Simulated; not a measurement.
# Ta2O5 (98 atoms): melt and quench, part 3 of 4

Wanted: the structure of Ta2O5 (98 atoms) in the melt and after a fast quench.

Kohn-Sham DFT, PBE, PAW (set soft_2), plane waves.

The cell: 70 O and 28 Ta. Sampling is at Γ alone, for a cell whose shortest periodic width is 11 Å. The levels lack spin–orbit coupling.

So far, density (g/cm³): step 5 (local order late in the run) 7.49.

### 7. Held at 300 K

A hold at room temperature samples the structure of the quenched cell.

The input, input.yaml:

```yaml
crystal:
  lattice:
    - [11.1116, 0.0, 0.0]
    - [0.0, 11.1116, 0.0]
    - [0.0, 0.0, 11.1116]
  atoms:
    - { symbol: O, position: [0.17559, 0.97258, 0.23507] }
    - { symbol: O, position: [0.45063, 0.90986, 0.41968] }
    - { symbol: O, position: [0.02235, 0.45138, 0.28031] }
    - { symbol: O, position: [0.27884, 0.76315, 0.02479] }
    [... 88 atom lines left out ...]
    - { symbol: Ta, position: [0.89698, 0.69262, 0.99964] }
    - { symbol: Ta, position: [0.86274, 0.523, 0.27091] }
    - { symbol: Ta, position: [0.50436, 0.54373, 0.90137] }
    - { symbol: Ta, position: [0.1899, 0.60256, 0.98752] }
    - { symbol: Ta, position: [0.82403, 0.1123, 0.99449] }
    - { symbol: Ta, position: [0.30373, 0.89768, 0.93532] }
kpoints:
  mp_grid: { grid: [1, 1, 1] }
hamiltonian:
  xc: pbe
scf:
  occupations: { method: fermi_dirac, width: 0.05 }
output:
  forces: true
md:
  timestep: 1.5
  n_steps: 1080
  ensemble: nvt_nose_hoover
  temperature: 300
  initial_velocities: maxwell_boltzmann
  seed: 7169
```

The run is started by

```
dft run input.yaml --threads 32 --pin off --max-ram 143360MiB --backend cuda --events-out ev --progress --plain --runs-dir out
```

Numbers of over 12 decimals in the logs are rounded to 6 here.

Output:

```text
[...]
Crystal: 98 atoms, lattice volume = 1371.923 Å³
Basis set: ecut = 420 eV, 26865 PW (Γ), exchange–correlation on 150×150×150 points (8 copies of the dense FFT grid, shifted against one another)
Bands: 490, of which v1, the nominal top of the filled ones, is band 392 counted from 1 (391 counted from 0)
Symmetry: 1 space group operations
k-points: 1
[...]
SCF iter   1: F=—  HF=-317912.755395 eV  |F-HF|=—  |Δ(HF+E_count)|=         —  Δρ=5.19e-3  dr2=2.97e-1  ethr=1.77e-3  ⟨swp⟩=6.0  Hψ=1808  notcnv=0  defer=39
[...]
SCF iter   2: F=—  HF=-317912.725264 eV  |F-HF|=—  |Δ(HF+E_count)|=   3.01e-2  Δρ=2.68e-3  dr2=5.73e-2  ethr=3.79e-5  ⟨swp⟩=2.0  Hψ=769  notcnv=0  defer=39
[...]
SCF iter  11: F=-317912.732325 eV  HF=-317912.732325 eV  |F-HF|=1.60e-8  |Δ(HF+E_count)|=   1.25e-8  Δρ=1.94e-6  dr2=5.40e-8  ethr=1.25e-11  ⟨swp⟩=4.0  Hψ=1383  notcnv=0
SCF 1 converged in 11 iterations: F = -317912.732325 eV  dr2 = 5.40e-8
[...]
md step     0: t =     0.00 fs  T =   300.0 K  F+E_penalty+E_count = -317912.73232498 eV  E_kin = 3.761466 eV  conserved = -317908.97085901 eV  (11 SCF iters)
[... from here on, the SCF cycles and remarks between the steps are left out ...]
md step    99: t =   148.50 fs  T =   316.9 K  F+E_penalty+E_count = -317913.89680542 eV  E_kin = 3.973860 eV  conserved = -317908.97774083 eV  (4 SCF iters)
md step   209: t =   313.50 fs  T =   270.2 K  F+E_penalty+E_count = -317913.49097770 eV  E_kin = 3.387581 eV  conserved = -317908.97509136 eV  (4 SCF iters)
md step   319: t =   478.50 fs  T =   322.7 K  F+E_penalty+E_count = -317913.75945055 eV  E_kin = 4.046547 eV  conserved = -317908.97569309 eV  (3 SCF iters)
md step   429: t =   643.50 fs  T =   373.7 K  F+E_penalty+E_count = -317914.09795607 eV  E_kin = 4.685907 eV  conserved = -317908.97667396 eV  (4 SCF iters)
md step   539: t =   808.50 fs  T =   302.7 K  F+E_penalty+E_count = -317914.14397515 eV  E_kin = 3.795648 eV  conserved = -317908.97675055 eV  (4 SCF iters)
md step   649: t =   973.50 fs  T =   274.0 K  F+E_penalty+E_count = -317913.89097434 eV  E_kin = 3.435076 eV  conserved = -317908.97482632 eV  (4 SCF iters)
md step   759: t =  1138.50 fs  T =   314.1 K  F+E_penalty+E_count = -317913.11723997 eV  E_kin = 3.937790 eV  conserved = -317908.97274375 eV  (4 SCF iters)
md step   869: t =  1303.50 fs  T =   310.5 K  F+E_penalty+E_count = -317913.80508852 eV  E_kin = 3.892554 eV  conserved = -317908.97703181 eV  (4 SCF iters)
md step   979: t =  1468.50 fs  T =   304.3 K  F+E_penalty+E_count = -317914.28034561 eV  E_kin = 3.815305 eV  conserved = -317908.97921227 eV  (4 SCF iters)
md step  1078: t =  1617.00 fs  T =   262.4 K  F+E_penalty+E_count = -317913.65455331 eV  E_kin = 3.290480 eV  conserved = -317908.97700159 eV  (4 SCF iters)
md step  1079: t =  1618.50 fs  T =   267.5 K  F+E_penalty+E_count = -317913.70900125 eV  E_kin = 3.354136 eV  conserved = -317908.97712825 eV  (4 SCF iters)
md step  1080: t =  1620.00 fs  T =   274.1 K  F+E_penalty+E_count = -317913.78201881 eV  E_kin = 3.436856 eV  conserved = -317908.97738436 eV  (9 SCF iters)
SCF converged after 9 iterations
Free energy (F): -317913.782019 eV
[...]
Internal energy: -317913.782019 eV  (E = F + TS)
E sigma→0 (E₀):  -317913.782019 eV
Fermi energy:    8.403938 eV
[...]
--- Forces (eV/Å), atoms counted from 1 ---
[... 98 lines of forces left out ...]
  max |Σ_I F_I| component: 6.41e-5 eV/Å
--- MD trajectory: 1080 steps, t = 0.0 → 1620.0 fs ---
[...]
conserved energy: peak-to-peak 1.085e-2 eV (1.107e-4 eV/atom) over 1620.0 fs
```

Run time: 4.2 min. Hardware: 1 × NVIDIA GB200 with 32 threads of Arm Neoverse V2, shared host; peak memory 1.3 GiB.

That memory is the host's.

Rows from the run:

```csv
time (fs),T (K),potential (meV/atom),conserved (meV/atom)
0.0,300,0.0,0.00
115.5,322,-10.5,-0.07
231.0,311,-12.8,-0.07
330.0,310,-12.7,-0.07
445.5,292,-8.0,-0.05
561.0,330,-8.7,-0.08
676.5,324,-9.4,-0.07
792.0,280,-11.0,-0.06
891.0,294,-15.3,-0.08
990.0,283,-12.3,-0.06
1105.5,353,-10.6,-0.08
1204.5,378,-13.1,-0.06
1320.0,309,-11.7,-0.06
1402.5,281,-11.4,-0.07
1518.0,254,-10.4,-0.07
1620.0,274,-10.7,-0.07
```

Mean square displacement from the first frame to the last: O 0.099 Å², Ta 0.075 Å².

The mean square displacement by time lag:

```csv
time lag (fs),O (Å²),Ta (Å²)
2,1.0e-4,1.1e-5
34,0.0281,0.00481
68,0.0440,0.0142
102,0.0504,0.0246
170,0.0598,0.0409
202,0.0667,0.0472
237,0.0718,0.0521
270,0.0747,0.0550
304,0.0781,0.0563
338,0.0778,0.0566
372,0.0797,0.0566
438,0.0819,0.0562
472,0.0817,0.0558
506,0.0800,0.0555
540,0.0784,0.0551
573,0.0787,0.0549
608,0.0775,0.0545
640,0.0761,0.0536
708,0.0752,0.0522
742,0.0758,0.0524
776,0.0749,0.0535
810,0.0760,0.0559
```

The vibrational density of states has structure finer than the step of the table below, so its rows give means over 50 cm⁻¹, whole bins alone (the curve runs from 0 to 1491 cm⁻¹). Peaks (cm⁻¹: height): O 192.8: 1.17, 385.6: 1.86, 604.1: 0.96, 681.3: 0.956; Ta 77.1: 1.71.

From 865 steps of 1.5 fs, resolution about 26 cm-1. Table of vibrational density of states by wavenumber; means over each step; values in 1e-3 per cm⁻¹:

```csv
wavenumber (cm⁻¹),O,Ta
50,0.273,1.33
100,0.386,1.38
150,0.758,0.979
200,1.04,0.855
250,0.960,0.281
300,1.11,0.164
350,1.46,0.183
400,1.63,0.176
450,1.23,0.109
500,0.861,0.0687
550,0.478,0.0280
600,0.872,0.0343
650,0.724,0.0334
700,0.681,0.0388
750,0.262,0.0102
800,0.310,0.0101
850,0.290,0.00784
900,0.407,0.0111
950,0.226,0.00614
1000,0.0475,0.00130
1050,0.0191,5.2e-4
1100,0.00931,3.4e-4
1150,0.00396,2.0e-4
1200,0.00328,1.6e-4
1250,0.00217,1.1e-4
1300,0.00137,9.6e-5
1350,0.00128,8.5e-5
1400,9.0e-4,7.5e-5
1450,4.9e-4,4.4e-5
```

Over the second half of 1620 fs the temperature averages 304 K with swings of 27 K r.m.s. The conserved energy stays within 0.11 meV/atom, peak to peak. From first frame to last O has the largest mean square displacement, 0.099 Å² at the end; the farthest move is 0.62 Å. The most distinct maxima of the vibrational density of states (O) lie at 193, 386, 604 and 681 cm⁻¹, the highest at 386 cm⁻¹. The count of bonds goes from 162 in the first frame to 162 in the last, by one set of cutoffs: 3 pairs passed out of them and 3 came within. The run spans 1.62 ps, short against slow rearrangements.

### 8. Structure statistics late in the run

The g(r) is a mean over the second half; what follows it is taken at the last frame.

Density 7.49 g/cm³, 14.00 Å³ an atom.

Mean of 14 frames. Pair distribution functions g(r), in bins of 0.1 Å:

```csv
r (Å),total,O-O,O-Ta,Ta-Ta
1.65,0.00,0.00,0.00,0.00
1.75,0.11,0.00,0.28,0.00
1.85,2.10,0.00,5.16,0.00
1.95,3.61,0.00,8.84,0.00
2.05,1.90,0.00,4.67,0.00
2.15,0.89,0.00,2.19,0.00
2.25,0.32,0.00,0.79,0.00
2.35,0.28,0.22,0.41,0.00
2.45,0.59,1.06,0.12,0.00
2.55,1.11,2.12,0.07,0.00
2.65,1.30,2.49,0.08,0.00
2.75,1.40,2.68,0.07,0.00
2.85,1.35,2.58,0.08,0.02
2.95,1.20,2.25,0.07,0.23
3.05,0.81,1.45,0.10,0.34
3.15,0.71,1.07,0.19,1.00
3.25,0.59,0.76,0.24,1.26
3.35,0.71,0.76,0.45,1.68
3.45,0.74,0.69,0.62,1.65
3.55,0.86,0.68,0.79,2.32
3.65,0.93,0.65,0.93,2.75
3.75,1.05,0.72,1.00,3.41
3.85,1.13,0.88,1.23,2.24
3.95,1.16,1.07,1.28,1.14
4.05,1.07,0.91,1.32,0.75
4.15,1.05,0.72,1.53,0.66
4.25,1.04,0.73,1.57,0.35
4.35,0.99,0.65,1.54,0.36
4.45,1.02,0.66,1.58,0.45
4.55,1.00,0.67,1.46,0.73
4.65,1.07,0.83,1.44,0.75
4.75,1.05,0.99,1.17,0.75
4.85,1.02,1.08,1.03,0.65
4.95,1.00,1.11,0.90,0.76
5.05,1.06,1.26,0.81,1.07
5.15,1.09,1.29,0.82,1.23
5.25,1.07,1.28,0.78,1.23
5.35,0.99,1.19,0.69,1.17
5.45,0.96,1.14,0.71,1.04
5.55,0.98,1.16,0.76,1.02
```

Bonds by pair of elements; cutoffs follow the first minimum of g(r), held within bounds set by covalent radii, and pairs that aren't listed don't count as bonded:

```csv
pair A-B,cutoff (Å),bonds,mean length (Å),spread (Å),shortest (Å),B about A,A about B
O-Ta,2.76,162,2.01,0.151,1.78,2.31,5.79
```

How many atoms have how many bonded neighbours:

```csv
element,mean,2,3,5,6,7
O,2.31,48,22,0,0,0
Ta,5.79,0,0,9,16,3
```

First main peaks of g(r), for some of the pairs, lie near 2.8 Å (O-O) and 1.9 Å (O-Ta). With the cutoffs above, 69 % of O atoms have 2 and 57 % of Ta atoms have 6 bonded neighbours.

### 9. Cell and atoms relaxed

The cell is relaxed with the atoms, since the starting lattice needn't suit this functional.

The input, input.yaml:

```yaml
crystal:
  lattice:
    - [11.1116, 0.0, 0.0]
    - [0.0, 11.1116, 0.0]
    - [0.0, 0.0, 11.1116]
  atoms:
    - { symbol: O, position: [0.16178, 0.96439, 0.24716] }
    - { symbol: O, position: [0.4538, 0.88754, 0.43154] }
    - { symbol: O, position: [0.02788, 0.45832, 0.25239] }
    - { symbol: O, position: [0.25672, 0.76098, 0.01784] }
    [... 88 atom lines left out ...]
    - { symbol: Ta, position: [0.8744, 0.69271, 0.03816] }
    - { symbol: Ta, position: [0.86687, 0.51309, 0.27617] }
    - { symbol: Ta, position: [0.50438, 0.5374, 0.91118] }
    - { symbol: Ta, position: [0.18501, 0.60455, 0.9775] }
    - { symbol: Ta, position: [0.82319, 0.12728, 0.00083] }
    - { symbol: Ta, position: [0.29517, 0.89829, 0.92138] }
kpoints:
  mp_grid: { grid: [1, 1, 1] }
hamiltonian:
  xc: pbe
scf:
  occupations: { method: fermi_dirac, width: 0.05 }
output:
  forces: true
relax:
  f_tol: 0.05
  max_steps: 150
  cell: {}
```

Output:

```text
[...]
Crystal: 98 atoms, lattice volume = 1371.923 Å³
Basis set: ecut = 420 eV, 26865 PW (Γ), exchange–correlation on 150×150×150 points (8 copies of the dense FFT grid, shifted against one another)
Bands: 490, of which v1, the nominal top of the filled ones, is band 392 counted from 1 (391 counted from 0)
Symmetry: 1 space group operations
[...]
k-points: 1
[...]
SCF iter   1: F=—  HF=-317913.798397 eV  |F-HF|=—  |Δ(HF+E_count)|=         —  Δρ=5.15e-3  dr2=2.61e-1  ethr=1.77e-3  ⟨swp⟩=6.0  Hψ=1809  notcnv=0  defer=38
[...]
SCF iter   2: F=—  HF=-317913.774179 eV  |F-HF|=—  |Δ(HF+E_count)|=   2.42e-2  Δρ=2.61e-3  dr2=5.30e-2  ethr=3.33e-5  ⟨swp⟩=2.0  Hψ=702  notcnv=0  defer=41
[...]
SCF iter  11: F=-317913.781919 eV  HF=-317913.781919 eV  |F-HF|=2.33e-8  |Δ(HF+E_count)|=   3.21e-8  Δρ=1.84e-6  dr2=4.74e-8  ethr=1.28e-11  ⟨swp⟩=4.0  Hψ=1374  notcnv=0
SCF 1 converged in 11 iterations: F = -317913.781919 eV  dr2 = 4.74e-8
[...]
relax step   1: F+E_penalty+E_count = -317913.78191888 eV  Δ(F+E_penalty+E_count) = +0.000e0 eV  max|allowed force component| = 2.404e0 eV/Å  Δτ_max = 0.0000 Å  P = +1.955 GPa  Ω = 1371.923 Å³  (11 SCF iters, dr2 threshold 1.00e-7 eV, accepted)
[... from here on, the SCF cycles and remarks between the steps are left out ...]
relax step   2: F+E_penalty+E_count = -317916.83870504 eV  Δ(F+E_penalty+E_count) = -3.057e0 eV  max|allowed force component| = 7.914e-1 eV/Å  Δτ_max = 0.1952 Å  P = -0.806 GPa  Ω = 1394.362 Å³  energy of the carried Pulay correction = -8.452e-2 eV  (9 SCF iters, dr2 threshold 9.80e-6 eV, accepted)
relax step   8: F+E_penalty+E_count = -317918.18372679 eV  Δ(F+E_penalty+E_count) = -1.253e-1 eV  max|allowed force component| = 2.631e-1 eV/Å  Δτ_max = 0.2000 Å  P = +0.057 GPa  Ω = 1411.524 Å³  energy of the carried Pulay correction = -1.483e-1 eV  (9 SCF iters, dr2 threshold 7.29e-6 eV, accepted)
relax step  14: F+E_penalty+E_count = -317918.25735182 eV  Δ(F+E_penalty+E_count) = -2.986e-3 eV  max|allowed force component| = 3.817e-2 eV/Å  Δτ_max = 0.0395 Å  P = +0.000 GPa  Ω = 1413.075 Å³  energy of the carried Pulay correction = -1.540e-1 eV  (7 SCF iters, dr2 threshold 9.79e-7 eV, accepted)
relax step  20: F+E_penalty+E_count = -317918.53037050 eV  Δ(F+E_penalty+E_count) = -1.842e-2 eV  max|allowed force component| = 2.444e-1 eV/Å  Δτ_max = 0.1644 Å  P = +0.154 GPa  Ω = 1424.350 Å³  energy of the carried Pulay correction = -4.433e-2 eV  (8 SCF iters, dr2 threshold 1.56e-6 eV, accepted)
relax step  26: F+E_penalty+E_count = -317918.61521749 eV  Δ(F+E_penalty+E_count) = +4.337e-2 eV  max|allowed force component| = 2.415e-1 eV/Å  Δτ_max = 0.2000 Å  P = -0.017 GPa  Ω = 1425.788 Å³  energy of the carried Pulay correction = -4.969e-2 eV  (11 SCF iters, dr2 threshold 3.32e-7 eV, rejected (line search))
relax step  31: F+E_penalty+E_count = -317918.67459374 eV  Δ(F+E_penalty+E_count) = -1.984e-3 eV  max|allowed force component| = 4.194e-2 eV/Å  Δτ_max = 0.0244 Å  P = +0.030 GPa  Ω = 1426.195 Å³  energy of the carried Pulay correction = -5.134e-2 eV  (12 SCF iters, accepted)
relax step  32: F+E_penalty+E_count = -317918.73167034 eV  Δ(F+E_penalty+E_count) = -5.708e-2 eV  max|allowed force component| = 4.174e-2 eV/Å  Δτ_max = 0.0000 Å  P = +0.051 GPa  Ω = 1426.195 Å³  stress off target by 1.11e-1 GPa  SCF on the basis re-selected at this cell (its energy is not comparable with the rows above)  (7 SCF iters)
relax step  33: F+E_penalty+E_count = -317918.73093082 eV  Δ(F+E_penalty+E_count) = +7.395e-4 eV  max|allowed force component| = 2.723e-2 eV/Å  Δτ_max = 0.0250 Å  P = +0.019 GPa  Ω = 1426.713 Å³  energy of the carried Pulay correction = -1.937e-3 eV  (9 SCF iters, dr2 threshold 3.07e-8 eV, accepted)
relax step  34: F+E_penalty+E_count = -317918.73362430 eV  Δ(F+E_penalty+E_count) = -2.693e-3 eV  max|allowed force component| = 2.725e-2 eV/Å  Δτ_max = 0.0000 Å  P = +0.020 GPa  Ω = 1426.713 Å³  stress off target by 4.62e-2 GPa  SCF on the basis re-selected at this cell (its energy is not comparable with the rows above)  (5 SCF iters)
[...]
SCF converged after 5 iterations
Free energy (F): -317918.733624 eV
[...]
Internal energy: -317918.733624 eV  (E = F + TS)
E sigma→0 (E₀):  -317918.733624 eV
Fermi energy:    7.816440 eV
[...]
--- Forces (eV/Å), atoms counted from 1 ---
[... 98 lines of forces left out ...]
  max |Σ_I F_I| component: 9.30e-6 eV/Å
--- Stress (GPa, compression-positive) ---
        0.005488       0.018537      -0.022575
        0.018537       0.033540       0.002733
       -0.022575       0.002733       0.020399
  P = ⅓ Tr σ = 0.0198 GPa (0.198 kbar)
--- Band table (eV) ---
[... left out ...]
--- Relaxed structure (31 steps of the walk, 25 accepted, 3 SCFs on fresh bases) ---
  F+E_penalty+E_count = -317918.73362430 eV   max|allowed force component| = 2.725e-2 eV/Å   (the final SCF, on the basis selected at the relaxed cell)
  cell:  # Å, volume = 1426.7129 Å³
    - [11.365573, 0.371927, -0.113407]
    - [0.371927, 11.213093, 0.063624]
    - [-0.113407, 0.063624, 11.208591]
  atoms:
[... 98 atom lines left out ...]
```

Run time: 21 s. Hardware: 1 × NVIDIA GB200 with 32 threads; peak memory 1.4 GiB.

That memory is the host's.

The program notes that the band table was not solved further than the SCF left it.

Relaxation path (22 of 34):

```csv
step,energy less that of the first step (eV),largest force component (eV/Å),pressure (GPa),volume (Å³)
1,0.0000,2.4045,1.96,1371.92
3,-3.9297,2.8878,0.31,1390.44
4,-4.1688,0.8692,-0.11,1408.97
6,-4.2669,0.2991,0.02,1409.44
7,-4.2765,0.3414,-0.07,1414.62
9,-4.4136,0.2205,0.00,1414.47
10,-4.4496,0.3484,0.02,1413.44
12,-4.4327,0.4414,0.02,1411.07
14,-4.4754,0.0382,0.00,1413.08
15,-4.7313,0.0387,0.30,1413.08
17,-4.7163,0.0884,-0.23,1421.05
18,-4.7239,0.0687,-0.01,1420.87
20,-4.7485,0.2444,0.15,1424.35
21,-4.7652,0.3537,0.00,1427.40
23,-4.8456,0.1644,0.06,1426.89
25,-4.8767,0.0728,0.01,1425.95
26,-4.8333,0.2415,-0.02,1425.79
28,-4.8789,0.2353,-0.01,1426.58
29,-4.8907,0.0575,-0.03,1426.30
31,-4.8927,0.0419,0.03,1426.19
32*,-4.9498,0.0417,0.05,1426.19
34*,-4.9517,0.0273,0.02,1426.71
```

Relaxation steps marked * repeat the geometry before them on a plane-wave basis chosen anew for their cell, so energy and pressure can jump there. Other such steps can lie between the rows shown. The log counts 3 steps on a newly chosen plane-wave basis, not all of them marked here; energy and pressure can jump at such steps. Relaxation steps 12, 16, 22, 26, 28, 30 were tried and not accepted.

```csv
cell as run,before,after,change
a (Å),11.112,11.372,+2.3 %
b (Å),11.112,11.219,+1.0 %
c (Å),11.112,11.209,+0.9 %
α (°),90.00,89.37,-0.7 %
β (°),90.00,91.14,+1.3 %
γ (°),90.00,86.23,-4.2 %
volume (Å³/atom),14.00,14.56,+4.0 %
```

The atoms that moved most (Å, as changes of fractional coordinates times the final cell):

```csv
atom,dx,dy,dz,length
O26,-0.364,-0.715,0.680,1.051
O61,-0.170,-0.788,-0.596,1.003
Ta78,0.030,-0.393,0.739,0.837
O17,0.187,-0.191,0.770,0.815
O32,0.000,-0.337,0.717,0.792
O43,0.025,0.030,0.696,0.697
O28,0.404,0.435,-0.229,0.637
O13,0.444,-0.141,-0.406,0.618
```

The relaxation changed the energy by -50.5 meV/atom, and atoms moved by 0.37 Å r.m.s., 1.1 Å at most.

### 10. Local order after relaxation

Density 7.20 g/cm³, 14.56 Å³ an atom.

g(r), total and by pair (bins of 0.2 Å):

```csv
r (Å),total,O-O,O-Ta,Ta-Ta
1.80,1.17,0.00,2.85,0.00
2.00,2.96,0.00,7.28,0.00
2.20,0.53,0.00,1.30,0.00
2.40,0.28,0.46,0.11,0.00
2.60,1.33,2.50,0.13,0.00
2.80,1.32,2.58,0.00,0.00
3.00,0.93,1.74,0.06,0.16
3.20,0.67,0.94,0.25,1.12
3.40,0.58,0.64,0.30,1.64
3.60,0.90,0.81,0.76,2.10
3.80,1.22,0.87,1.23,3.42
4.00,1.14,1.06,1.23,1.10
4.20,0.95,0.50,1.66,0.25
4.40,1.05,0.73,1.58,0.38
4.60,1.03,0.74,1.49,0.54
4.80,1.07,1.07,1.11,0.82
5.00,0.95,0.99,0.95,0.75
5.20,1.08,1.32,0.74,1.40
5.40,1.04,1.23,0.78,1.29
```

Bonds by pair of elements; cutoffs follow the first minimum of g(r), held within bounds set by covalent radii, and pairs that aren't listed don't count as bonded:

```csv
pair A-B,cutoff (Å),bonds,mean length (Å),spread (Å),shortest (Å),B about A,A about B
O-Ta,2.76,159,2,0.134,1.82,2.27,5.68
```

How many atoms have how many bonded neighbours:

```csv
element,mean,2,3,5,6,7
O,2.27,51,19,0,0,0
Ta,5.68,0,0,12,13,3
```

Bond angles (no mean is given where the spread exceeds 20°):

```csv
angle,count,mean (°),spread (°)
O-Ta-O,378,-,-
Ta-O-Ta,108,-,-
```

Bond length by coordination (bonds to H left out):

```csv
element,coordination,atoms,mean bond length (Å)
O,2,51,1.94
O,3,19,2.11
Ta,5,12,1.94
Ta,6,13,2.02
Ta,7,3,2.08
```

First main peaks of g(r), for some of the pairs, lie near 2.8 Å (O-O), 1.9 Å (O-Ta) and 3.8 Å (Ta-Ta). By these cutoffs 73 % of O atoms have 2 and 46 % of Ta atoms have 6 bonded neighbours. Bonds at O atoms with 2 neighbours average 1.94 Å, against 2.11 Å at those with 3.

[end of part 3 of 4]

[Logs are printed without paths, hosts, clocks, repeated set-up lines and the standing remarks that a program may print on its own settings, such as how far it seeks lower states.]

[Hosts, paths, dates, database ids (printed as entryN), source tags and the programs' standing remarks are cut or masked in the printed files.]
